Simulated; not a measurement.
# Br on Mg(0001), hcp start, 2x2 cell: work function, bands and core levels, part 2 of 4

Wanted: core-level shifts and unfolded surface bands for Br on Mg(0001), hcp start, 2x2 cell.

DFT, PBE, plane-wave PAW, default files, scalar-relativistic.

So far, work function, upper face (eV): step 2 (the clean face) 3.76.

### Step 3. Relaxation

System of this step: Mg16Br. The cell holds 17 atoms: 1 Br and 16 Mg. Cell: a = 6.380 Å, b = 6.380 Å, c = 24.535 Å, α = 90.0°, β = 90.0°, γ = 60.0°. It derives from Mg. How the cell was made: adsorbate; added: Br; site: hcp; coverage 0.25 monolayer; cell: 2x2; on one face. Regions: ad, 1 atom (1 Br); L1, 4 atoms (4 Mg); L2, 4 atoms (4 Mg); L3, 4 atoms (4 Mg); rest, 4 atoms (4 Mg). Vacuum lies along c.

Levels and vacuum steps follow bond lengths, so the atoms are relaxed first. 8 atoms are held to stand for the bulk. A dipole correction cancels the field between unlike faces.

File input.yaml:

```yaml
crystal:
  lattice:
    - [6.38, 0.0, 0.0]
    - [3.19, 5.5252420761, 0.0]
    - [0.0, 0.0, 24.535]
  atoms:
    - { symbol: Br, position: [0.334708267, 0.333333333, 0.694314245] }
    - { symbol: Mg, position: [0.0, 0.0, 0.622987569] }
    - { symbol: Mg, position: [0.5, 0.0, 0.622987569] }
    - { symbol: Mg, position: [0.0, 0.5, 0.622987569] }
    - { symbol: Mg, position: [0.5, 0.5, 0.622987569] }
    - { symbol: Mg, position: [0.833333333, 0.333333333, 0.517220298] }
    - { symbol: Mg, position: [0.333333333, 0.333333333, 0.517220298] }
    - { symbol: Mg, position: [0.833333333, 0.833333333, 0.517220298] }
    - { symbol: Mg, position: [0.333333333, 0.833333333, 0.517220298] }
    - { symbol: Mg, position: [0.0, 0.0, 0.411453026] }
    - { symbol: Mg, position: [0.5, 0.0, 0.411453026] }
    - { symbol: Mg, position: [0.0, 0.5, 0.411453026] }
    - { symbol: Mg, position: [0.5, 0.5, 0.411453026] }
    - { symbol: Mg, position: [0.833333333, 0.333333333, 0.305685755] }
    - { symbol: Mg, position: [0.333333333, 0.333333333, 0.305685755] }
    - { symbol: Mg, position: [0.833333333, 0.833333333, 0.305685755] }
    - { symbol: Mg, position: [0.333333333, 0.833333333, 0.305685755] }
kpoints:
  mp_grid: { grid: [6, 6, 1] }
scf:
  occupations: { method: fermi_dirac, width: 0.05 }
  n_extra_bands: 14
hamiltonian:
  xc: pbe
  pseudopotentials: { kind: paw }
output:
  forces: true
  write_potential: true
  volumetric_format: []
efield:
  axis: 3
  dipole_correction: true
relax:
  f_tol: 0.03
  max_steps: 45
  constraints: [{ sites: [9, 10, 11, 12, 13, 14, 15, 16] }]
```

Run with:

```sh
dft run input.yaml --threads 8 --pin off --max-ram 20480MiB --backend cpu --events-out ev --progress --plain --runs-dir out
```

Numbers of over 12 decimals in the logs are rounded to 6 here.

Log:

```text
[...]
Crystal: 17 atoms, lattice volume = 864.884 Å³
Basis set: ecut = 420 eV, 16929 PW (Γ), exchange–correlation on 90×90×360 points (8 copies of the dense FFT grid, shifted against one another)
Bands: 98, of which v1, the nominal top of the filled ones, is band 84 counted from 1 (83 counted from 0)
Symmetry: 1 space group operations
[...]
k-points: 20 of 36 (time reversal used)
[...]
SCF iter   1: F=—  HF=-33563.460703 eV  |F-HF|=—  |Δ(HF+E_count)|=         —  Δρ=1.30e-3  dr2=1.02e-1  ethr=1.77e-3  p=0.014 e·Å  D=2.92e-3 V/Å  ΔV_dip=-0.07 eV  dr2_dipole=2.16e-2  V_vac-E_F(+/−)=3.74/3.81 eV  ⟨swp⟩=14.7  Hψ=10773  notcnv=0  defer=18
[...]
SCF iter   6: F=-33563.452362 eV  HF=-33563.452362 eV  |F-HF|=1.06e-7  |Δ(HF+E_count)|=   6.12e-7  Δρ=4.65e-6  dr2=5.32e-7  ethr=3.13e-9  p=0.018 e·Å  D=3.71e-3 V/Å  ΔV_dip=-0.09 eV  dr2_dipole=5.50e-8  V_vac-E_F(+/−)=3.70/3.79 eV  ⟨swp⟩=10.2  Hψ=13960  notcnv=0
SCF 1 converged in 6 iterations: F = -33563.452362 eV  dr2 = 5.32e-7
[...]
relax step   1: F+E_penalty+E_count = -33563.45236167 eV  Δ(F+E_penalty+E_count) = +0.000e0 eV  max|allowed force component| = 1.562e0 eV/Å  Δτ_max = 0.0000 Å  (6 SCF iters, dr2 threshold 2.25e-5 eV, accepted)
[...]
SCF iter   5: F=-33563.655985 eV  HF=-33563.655984 eV  |F-HF|=6.15e-7  |Δ(HF+E_count)|=   2.30e-5  Δρ=3.04e-5  dr2=1.24e-5  ethr=5.99e-8  p=-0.039 e·Å  D=-8.14e-3 V/Å  ΔV_dip=0.20 eV  dr2_dipole=1.21e-8  V_vac-E_F(+/−)=3.99/3.79 eV  ⟨swp⟩=11.0  Hψ=15759  notcnv=0
SCF 2 converged in 5 iterations: F = -33563.655985 eV  dr2 = 1.24e-5
relax step   2: F+E_penalty+E_count = -33563.65598484 eV  Δ(F+E_penalty+E_count) = -2.036e-1 eV  max|allowed force component| = 3.504e-1 eV/Å  Δτ_max = 0.1477 Å  (5 SCF iters, dr2 threshold 1.00e-4 eV, accepted)
SCF iter   1: F=—  HF=-33563.706842 eV  |F-HF|=—  |Δ(HF+E_count)|=         —  Δρ=1.16e-3  dr2=2.96e-2  ethr=4.13e-4  p=-0.039 e·Å  D=-8.14e-3 V/Å  ΔV_dip=0.20 eV  dr2_dipole=2.57e-3  V_vac-E_F(+/−)=3.99/3.79 eV  ⟨swp⟩=4.9  Hψ=4020  notcnv=0  defer=54
[...]
SCF iter   5: F=-33563.700738 eV  HF=-33563.700738 eV  |F-HF|=1.64e-7  |Δ(HF+E_count)|=   1.52e-6  Δρ=9.69e-6  dr2=1.38e-6  ethr=4.60e-9  p=-0.064 e·Å  D=-1.35e-2 V/Å  ΔV_dip=0.33 eV  dr2_dipole=7.02e-8  V_vac-E_F(+/−)=4.11/3.78 eV  ⟨swp⟩=12.0  Hψ=16872  notcnv=0
SCF 3 converged in 5 iterations: F = -33563.700738 eV  dr2 = 1.38e-6
relax step   3: F+E_penalty+E_count = -33563.70073775 eV  Δ(F+E_penalty+E_count) = -4.475e-2 eV  max|allowed force component| = 8.640e-2 eV/Å  Δτ_max = 0.1338 Å  (5 SCF iters, dr2 threshold 7.67e-6 eV, accepted)
SCF iter   1: F=—  HF=-33563.707401 eV  |F-HF|=—  |Δ(HF+E_count)|=         —  Δρ=5.81e-4  dr2=7.83e-3  ethr=4.52e-5  p=-0.064 e·Å  D=-1.35e-2 V/Å  ΔV_dip=0.33 eV  dr2_dipole=6.12e-4  V_vac-E_F(+/−)=4.11/3.78 eV  ⟨swp⟩=4.0  Hψ=3734  notcnv=0  defer=54
[...]
SCF iter   6: F=-33563.705698 eV  HF=-33563.705698 eV  |F-HF|=2.34e-9  |Δ(HF+E_count)|=   2.44e-7  Δρ=1.84e-6  dr2=5.24e-8  ethr=5.99e-11  p=-0.078 e·Å  D=-1.63e-2 V/Å  ΔV_dip=0.40 eV  dr2_dipole=3.49e-10  V_vac-E_F(+/−)=4.17/3.77 eV  ⟨swp⟩=10.4  Hψ=12209  notcnv=0
SCF 4 converged in 6 iterations: F = -33563.705698 eV  dr2 = 5.24e-8
relax step   4: F+E_penalty+E_count = -33563.70569845 eV  Δ(F+E_penalty+E_count) = -4.961e-3 eV  max|allowed force component| = 1.570e-2 eV/Å  Δτ_max = 0.0617 Å  (6 SCF iters, accepted)
NSCF: frozen V_eff on 20 k-points
[...]
SCF converged after 6 iterations
Free energy (F): -33563.705698 eV
[...]
Internal energy: -33563.642422 eV  (E = F + TS)
E sigma→0 (E₀):  -33563.674060 eV
Entropy (-TS):   -0.063277 eV (-3.722 meV/atom)
Fermi energy:    0.476363 eV
Dipole field:    D = -0.016264 V/Å  (p = -0.077737 e·Å, saw-weighted, corrected)
Work function:   Φ+ = 4.1733 eV   Φ− = 3.7742 eV
[...]
--- Forces (eV/Å), atoms counted from 1 ---
  atom   1  Br    -0.00080693     0.00000896    -0.01569841
  atom   2  Mg    -0.00015782    -0.00001195    -0.00969226
  atom   3  Mg     0.00009938     0.01077232     0.00745829
  atom   4  Mg     0.00954222    -0.00545151     0.00777920
  atom   5  Mg    -0.00909822    -0.00530969     0.00714497
  atom   6  Mg     0.00004304    -0.00267480     0.00336864
  atom   7  Mg     0.00003435    -0.00001222    -0.01105415
  atom   8  Mg     0.00234758     0.00133230     0.00335806
  atom   9  Mg    -0.00230061     0.00135503     0.00344013
  atom  10  Mg     0.00002265     0.00000178     0.07492054
  atom  11  Mg     0.00015982     0.07042158     0.07671059
  atom  12  Mg     0.06102916    -0.03515095     0.07672960
  atom  13  Mg    -0.06093385    -0.03528051     0.07670112
  atom  14  Mg    -0.00007767    -0.01986562    -0.08356742
  atom  15  Mg     0.00007946    -0.00000161    -0.05045622
  atom  16  Mg     0.01720819     0.00998151    -0.08355995
  atom  17  Mg    -0.01719704     0.00988538    -0.08357642
  max |Σ_I F_I| component: 6.31e-6 eV/Å
--- Band table (eV; the first three rows and the last of 20) ---
  k-point 0: bands = [... 80 lower, -0.6556, -0.5715, -0.5714, -0.5421, -0.0112, 0.6618, 0.7614, 0.7615, ... 10 higher]
  k-point 1: bands = [... 80 lower, -0.4424, -0.2915, -0.1321, 0.1153, 0.3882, 0.5936, 0.6585, 1.1885, ... 10 higher]
  k-point 2: bands = [... 80 lower, -0.2812, 0.0312, 0.3022, 0.5955, 0.7689, 1.4503, 1.5382, 1.6054, ... 10 higher]
  k-point 19: bands = [... 80 lower, -0.3753, -0.2015, 0.7650, 0.8302, 1.1752, 1.5787, 2.0868, 2.0932, ... 10 higher]
--- Relaxed structure (4 steps of the walk, 4 accepted, 0 SCFs on fresh bases) ---
  F+E_penalty+E_count = -33563.70569845 eV   max|allowed force component| = 1.570e-2 eV/Å
  atoms:
    - { symbol: Br, position: [0.333554, 0.333328, 0.707304] }
    - { symbol: Mg, position: [8.535883365989695e-5, -1.8288339472935373e-6, 0.619490] }
    - { symbol: Mg, position: [0.506414, -0.012706, 0.626886] }
    - { symbol: Mg, position: [-0.012624, 0.506341, 0.626886] }
    - { symbol: Mg, position: [0.506421, 0.506357, 0.626888] }
    - { symbol: Mg, position: [0.832404, 0.335238, 0.517181] }
    - { symbol: Mg, position: [0.333359, 0.333333, 0.520763] }
    - { symbol: Mg, position: [0.832410, 0.832385, 0.517183] }
    - { symbol: Mg, position: [0.335275, 0.832374, 0.517178] }
    - { symbol: Mg, position: [0.0, 0.0, 0.411453] }
    - { symbol: Mg, position: [0.5, 0.0, 0.411453] }
    - { symbol: Mg, position: [2.7755575615628914e-17, 0.500000, 0.411453] }
    - { symbol: Mg, position: [0.500000, 0.500000, 0.411453] }
    - { symbol: Mg, position: [0.833333, 0.333333, 0.305685755] }
    - { symbol: Mg, position: [0.333333, 0.333333, 0.305685755] }
    - { symbol: Mg, position: [0.833333, 0.833333333, 0.305685755] }
    - { symbol: Mg, position: [0.333333, 0.833333333, 0.305685755] }
```

Wall time 58 s (8 threads of Arm Neoverse V2, shared host); peak memory 3.5 GiB.

This run has no spin polarisation although its electron count is odd.

The steps of the relaxation:

```csv
step,energy less that of the first step (eV),largest force component (eV/Å)
1,0.0000,1.5620
2,-0.2036,0.3504
3,-0.2484,0.0864
4,-0.2533,0.0157
```

The atoms that moved most (Å):

```csv
atom,dx,dy,dz,length
Br1,-0.007,0.000,0.319,0.319
Mg5,0.061,0.035,0.096,0.119
Mg3,0.000,-0.070,0.096,0.119
Mg4,-0.060,0.035,0.096,0.118
Mg7,0.000,0.000,0.087,0.087
Mg2,0.001,0.000,-0.086,0.086
Mg9,0.009,-0.005,-0.001,0.011
Mg6,0.000,0.011,-0.001,0.011
```

This step gave:

```
free energy               : -33563.7057 eV
energy at zero smearing   : -33563.6741 eV
smearing term TS          : 0.06328 eV
Fermi energy              : 0.4764 eV
symmetry operations       : 1
work function, upper face : 4.173 eV
work function, lower face : 3.774 eV
```

The relaxation ends 15 meV an atom lower, with a largest force component of 0.016 eV/Å on the free atoms. Between step 2 and this run (17 atoms) the value for the work function, upper face moves from 3.76 eV to 4.17 eV (+11 %).

### Step 4. Layer-resolved bands, DOS and potential

This is the main run. States are solved along the surface zone's path and weighed by where they lie along the normal, since photoemission sees the top layers. The cell holds 4 small cells, so the bands are unfolded.

File input.yaml:

```yaml
crystal:
  lattice:
    - [6.38, 0.0, 0.0]
    - [3.19, 5.5252420761, 0.0]
    - [0.0, 0.0, 24.535]
  atoms:
    - { symbol: Br, position: [0.3335544412, 0.3333280073, 0.7073042404] }
    - { symbol: Mg, position: [8.53588e-05, -1.8288e-06, 0.6194898885] }
    - { symbol: Mg, position: [0.5064143037, -0.0127056924, 0.6268864744] }
    - { symbol: Mg, position: [-0.0126239842, 0.5063413474, 0.626885665] }
    - { symbol: Mg, position: [0.5064212731, 0.5063570307, 0.6268876968] }
    - { symbol: Mg, position: [0.8324044208, 0.3352379164, 0.5171810462] }
    - { symbol: Mg, position: [0.3333588825, 0.3333331708, 0.5207632844] }
    - { symbol: Mg, position: [0.8324096303, 0.8323849226, 0.5171827903] }
    - { symbol: Mg, position: [0.3352747274, 0.832373649, 0.5171781955] }
    - { symbol: Mg, position: [0.0, 0.0, 0.411453026] }
    - { symbol: Mg, position: [0.5, 0.0, 0.411453026] }
    - { symbol: Mg, position: [0.0, 0.5, 0.411453026] }
    - { symbol: Mg, position: [0.5, 0.5, 0.411453026] }
    - { symbol: Mg, position: [0.833333333, 0.333333333, 0.305685755] }
    - { symbol: Mg, position: [0.333333333, 0.333333333, 0.305685755] }
    - { symbol: Mg, position: [0.833333333, 0.833333333, 0.305685755] }
    - { symbol: Mg, position: [0.333333333, 0.833333333, 0.305685755] }
kpoints:
  mp_grid: { grid: [6, 6, 1] }
scf:
  occupations: { method: fermi_dirac, width: 0.05 }
  n_extra_bands: 24
hamiltonian:
  xc: pbe
  pseudopotentials: { kind: paw }
output:
  forces: true
  write_potential: true
  volumetric_format: []
  dos:
    projected:
      site_lists:
        adsorbate: [0]
        layer_1: [1, 2, 3, 4]
        layer_2: [5, 6, 7, 8]
        layer_3: [9, 10, 11, 12]
        other_layers: [13, 14, 15, 16]
    de: 0.05
    e_range: [-30, 12]
    method: { smearing: { sigma: 0.15, scheme: gaussian } }
  eigenstates:
    kpoints:
      - [0.33333333, -0.33333333, 0.0]
      - [0.25, -0.375, 0.0]
      - [0.16666667, -0.41666667, 0.0]
      - [0.08333333, -0.45833333, 0.0]
      - [0.0, 0.5, 0.0]
      - [-0.08333333, 0.45833333, 0.0]
      # [... 29 more points ...]
      - [0.25, 0.5, 0.0]
      - [0.29166667, -0.41666667, 0.0]
    e_range: [-8.0, 4.0]
    unfold:
      supercell_matrix: [[2, 0, 0], [0, 2, 0], [0, 0, 1]]
      layers:
        axis: 3
        edges: [0.142653, 0.429888, 0.429988, 0.573724, 0.573824, 0.870336]
efield:
  axis: 3
  dipole_correction: true
```

Log:

```text
[...]
Crystal: 17 atoms, lattice volume = 864.884 Å³
Basis set: ecut = 420 eV, 16929 PW (Γ), exchange–correlation on 90×90×360 points (8 copies of the dense FFT grid, shifted against one another)
Bands: 108, of which v1, the nominal top of the filled ones, is band 84 counted from 1 (83 counted from 0)
Symmetry: 1 space group operations
[...]
k-points: 20 of 36 (time reversal used)
[...]
SCF iter   1: F=—  HF=-33563.727356 eV  |F-HF|=—  |Δ(HF+E_count)|=         —  Δρ=1.45e-3  dr2=4.08e-1  ethr=1.77e-3  p=-0.092 e·Å  D=-1.93e-2 V/Å  ΔV_dip=0.47 eV  dr2_dipole=1.74e-1  V_vac-E_F(+/−)=4.24/3.77 eV  ⟨swp⟩=12.8  Hψ=11814  notcnv=0  defer=128
[...]
SCF iter   7: F=-33563.705698 eV  HF=-33563.705698 eV  |F-HF|=3.84e-9  |Δ(HF+E_count)|=   1.71e-7  Δρ=8.44e-7  dr2=1.55e-8  ethr=5.99e-11  p=-0.078 e·Å  D=-1.63e-2 V/Å  ΔV_dip=0.40 eV  dr2_dipole=1.18e-9  V_vac-E_F(+/−)=4.17/3.77 eV  ⟨swp⟩=24.4  Hψ=16368  notcnv=0
SCF 1 converged in 7 iterations: F = -33563.705698 eV  dr2 = 1.55e-8
[...]
efield: sawtooth ramp at fractional position 0.9565 (kept from the solve that this one continues, or follows in the run), width 0.1000; the density the first Hamiltonian is built on has a dipole p = -0.078 e·Å; the dipole correction subtracts the counter field D = -1.63e-2 V/Å, which shifts the + side's vacuum level by +0.40 eV against the − side's; the planar-averaged density in the ramp window peaks in size at 8.9e-6 e/Å³
[...]
SCF converged after 7 iterations
Free energy (F): -33563.705698 eV
[...]
Internal energy: -33563.642420 eV  (E = F + TS)
E sigma→0 (E₀):  -33563.674059 eV
Entropy (-TS):   -0.063278 eV (-3.722 meV/atom)
Fermi energy:    0.473749 eV
Dipole field:    D = -0.016272 V/Å  (p = -0.077776 e·Å, saw-weighted, corrected)
Work function:   Φ+ = 4.1735 eV   Φ− = 3.7742 eV
[...]
--- Forces (eV/Å), atoms counted from 1 ---
  atom   1  Br    -0.00079897     0.00000867    -0.01572079
  atom   2  Mg    -0.00015904    -0.00001196    -0.00971786
  atom   3  Mg     0.00010123     0.01074695     0.00747578
  atom   4  Mg     0.00951891    -0.00543703     0.00779545
  atom   5  Mg    -0.00907734    -0.00529874     0.00716386
  atom   6  Mg     0.00004309    -0.00269501     0.00339042
  atom   7  Mg     0.00003450    -0.00001236    -0.01107764
  atom   8  Mg     0.00236497     0.00134243     0.00338005
  atom   9  Mg    -0.00231803     0.00136524     0.00346181
  atom  10  Mg     0.00002253     0.00000190     0.07492237
  atom  11  Mg     0.00015995     0.07043811     0.07670402
  atom  12  Mg     0.06104338    -0.03515922     0.07672306
  atom  13  Mg    -0.06094805    -0.03528890     0.07669443
  atom  14  Mg    -0.00007770    -0.01986844    -0.08357688
  atom  15  Mg     0.00007951    -0.00000164    -0.05045707
  atom  16  Mg     0.01721061     0.00998295    -0.08356948
  atom  17  Mg    -0.01719945     0.00988679    -0.08358587
  max |Σ_I F_I| component: 5.66e-6 eV/Å
--- Band table (eV; the first three rows and the last of 20) ---
  k-point 0: bands = [... 80 lower, -0.6583, -0.5741, -0.5741, -0.5447, -0.0138, 0.6592, 0.7588, 0.7589, ... 20 higher]
  k-point 1: bands = [... 80 lower, -0.4450, -0.2941, -0.1348, 0.1127, 0.3856, 0.5910, 0.6558, 1.1859, ... 20 higher]
  k-point 2: bands = [... 80 lower, -0.2838, 0.0286, 0.2996, 0.5929, 0.7663, 1.4477, 1.5356, 1.6028, ... 20 higher]
  k-point 19: bands = [... 80 lower, -0.3779, -0.2041, 0.7624, 0.8276, 1.1726, 1.5761, 2.0841, 2.0906, ... 20 higher]
```

It took 82 s on 8 threads; peak memory 5.1 GiB; 11 min of CPU time.

Reading the cycles: dr2 is the Hartree energy of the density residual (eV), the measure of convergence; HF is the Harris–Foulkes estimate of the energy, which meets the free energy F at convergence.

This step gave:

```
Fermi energy                                   : 0.4737 eV
share of occupied states in no projected shell : 0.2115 of the occupied states in the window
DOS at the Fermi level                         : 8.24 states/eV/cell
```

A(k,E), total over k along the path and E. Zero: Fermi level.

Ten even steps from '_' (0.02 eV⁻¹) to '@' (3.49 eV⁻¹), each cell a mean:
```
--::++--==++..__::::::::::::::--::..------::::--::::--**==--
==**++++##==::..__..::------::..__..::==::::--::::::::==++==
****++%%**....::....____________..::::------::--====++====**
==--##**--..__..::::....__....::::..__::==----------::----==
==++++--......____..::::::::::....__..::++====......::++**==
++**++::....::..________....________....::==------==++++++++
@@%%==::::....::..______________..::....::----++++==::::++@@
@@==--....::....::::............::..__..::----::::::--++**@@
----::::....::____..::::::::::::......::..::======++******==
..::::::::....::..__..........____..::....::==********++::..
__::--::::..__..::..__________..::..__..::..--****++--..____
____::--..::..__..::::::::::::::..__..::..::--::....________
____..--::..::::____..........____..::..::--::______________
______..--::..::::..__________..::::..::--::..______________
______..::----....::::::::::::::....::::--::......__________
__......::--------::::::::::::::::----==--::::..............
________..::==--::::::::::::::::::--==--..__________________
____________::------::........::------..____________________
______________..------------------::________________________
__________________::----------::..__________________________
______________________......________________________________
____________________________________________________________
```
Columns: k along the path (Å⁻¹) from 0 to 3.11; rows upwards: E (eV) from -7.7 to 3.60.

A(k,E), top over k along the path and E. Zero: Fermi level.

Ten even steps from '0' (0.01 eV⁻¹) to '9' (0.89 eV⁻¹), each cell a mean:
```
335455112333334432333223323653
466673311133433211253342222454
665841122111111112223424445456
547531112321112331015434333345
565211100133333210124442222565
564211210011111001122333356655
963221121100000112211335543259
543112112211111221012232223665
332311211122222211121244456543
123221121111111001211236544321
012222012110001121112233322210
111212211222222211132221111111
112232321111211101322210001011
111222123211011123223110011211
332233422333333322333344432223
345676545554445555567777776543
332235654333333335564322222333
111112345422122355421000000111
000000013344444332100000000000
000000000122222210000000000000
000000000000100000000000000000
000000000000000000000000000000
```
Columns: k along the path (Å⁻¹) from 0 to 3.11; rows upwards: E (eV) from -7.7 to 3.60.

(Part 2 of 4 ends here.)

[Logs are printed without paths, hosts, clocks, repeated set-up lines and the standing remarks that a program may print on its own settings, such as how far it seeks lower states.]

[Hosts, paths, dates, database ids (printed as entryN), source tags and the programs' standing remarks are cut or masked in the printed files.]

[Maps of the electrostatic potential energy from the program leave out the sawtooth potential of an applied field or a dipole correction, so their vacuum need not be flat; work functions include it.]
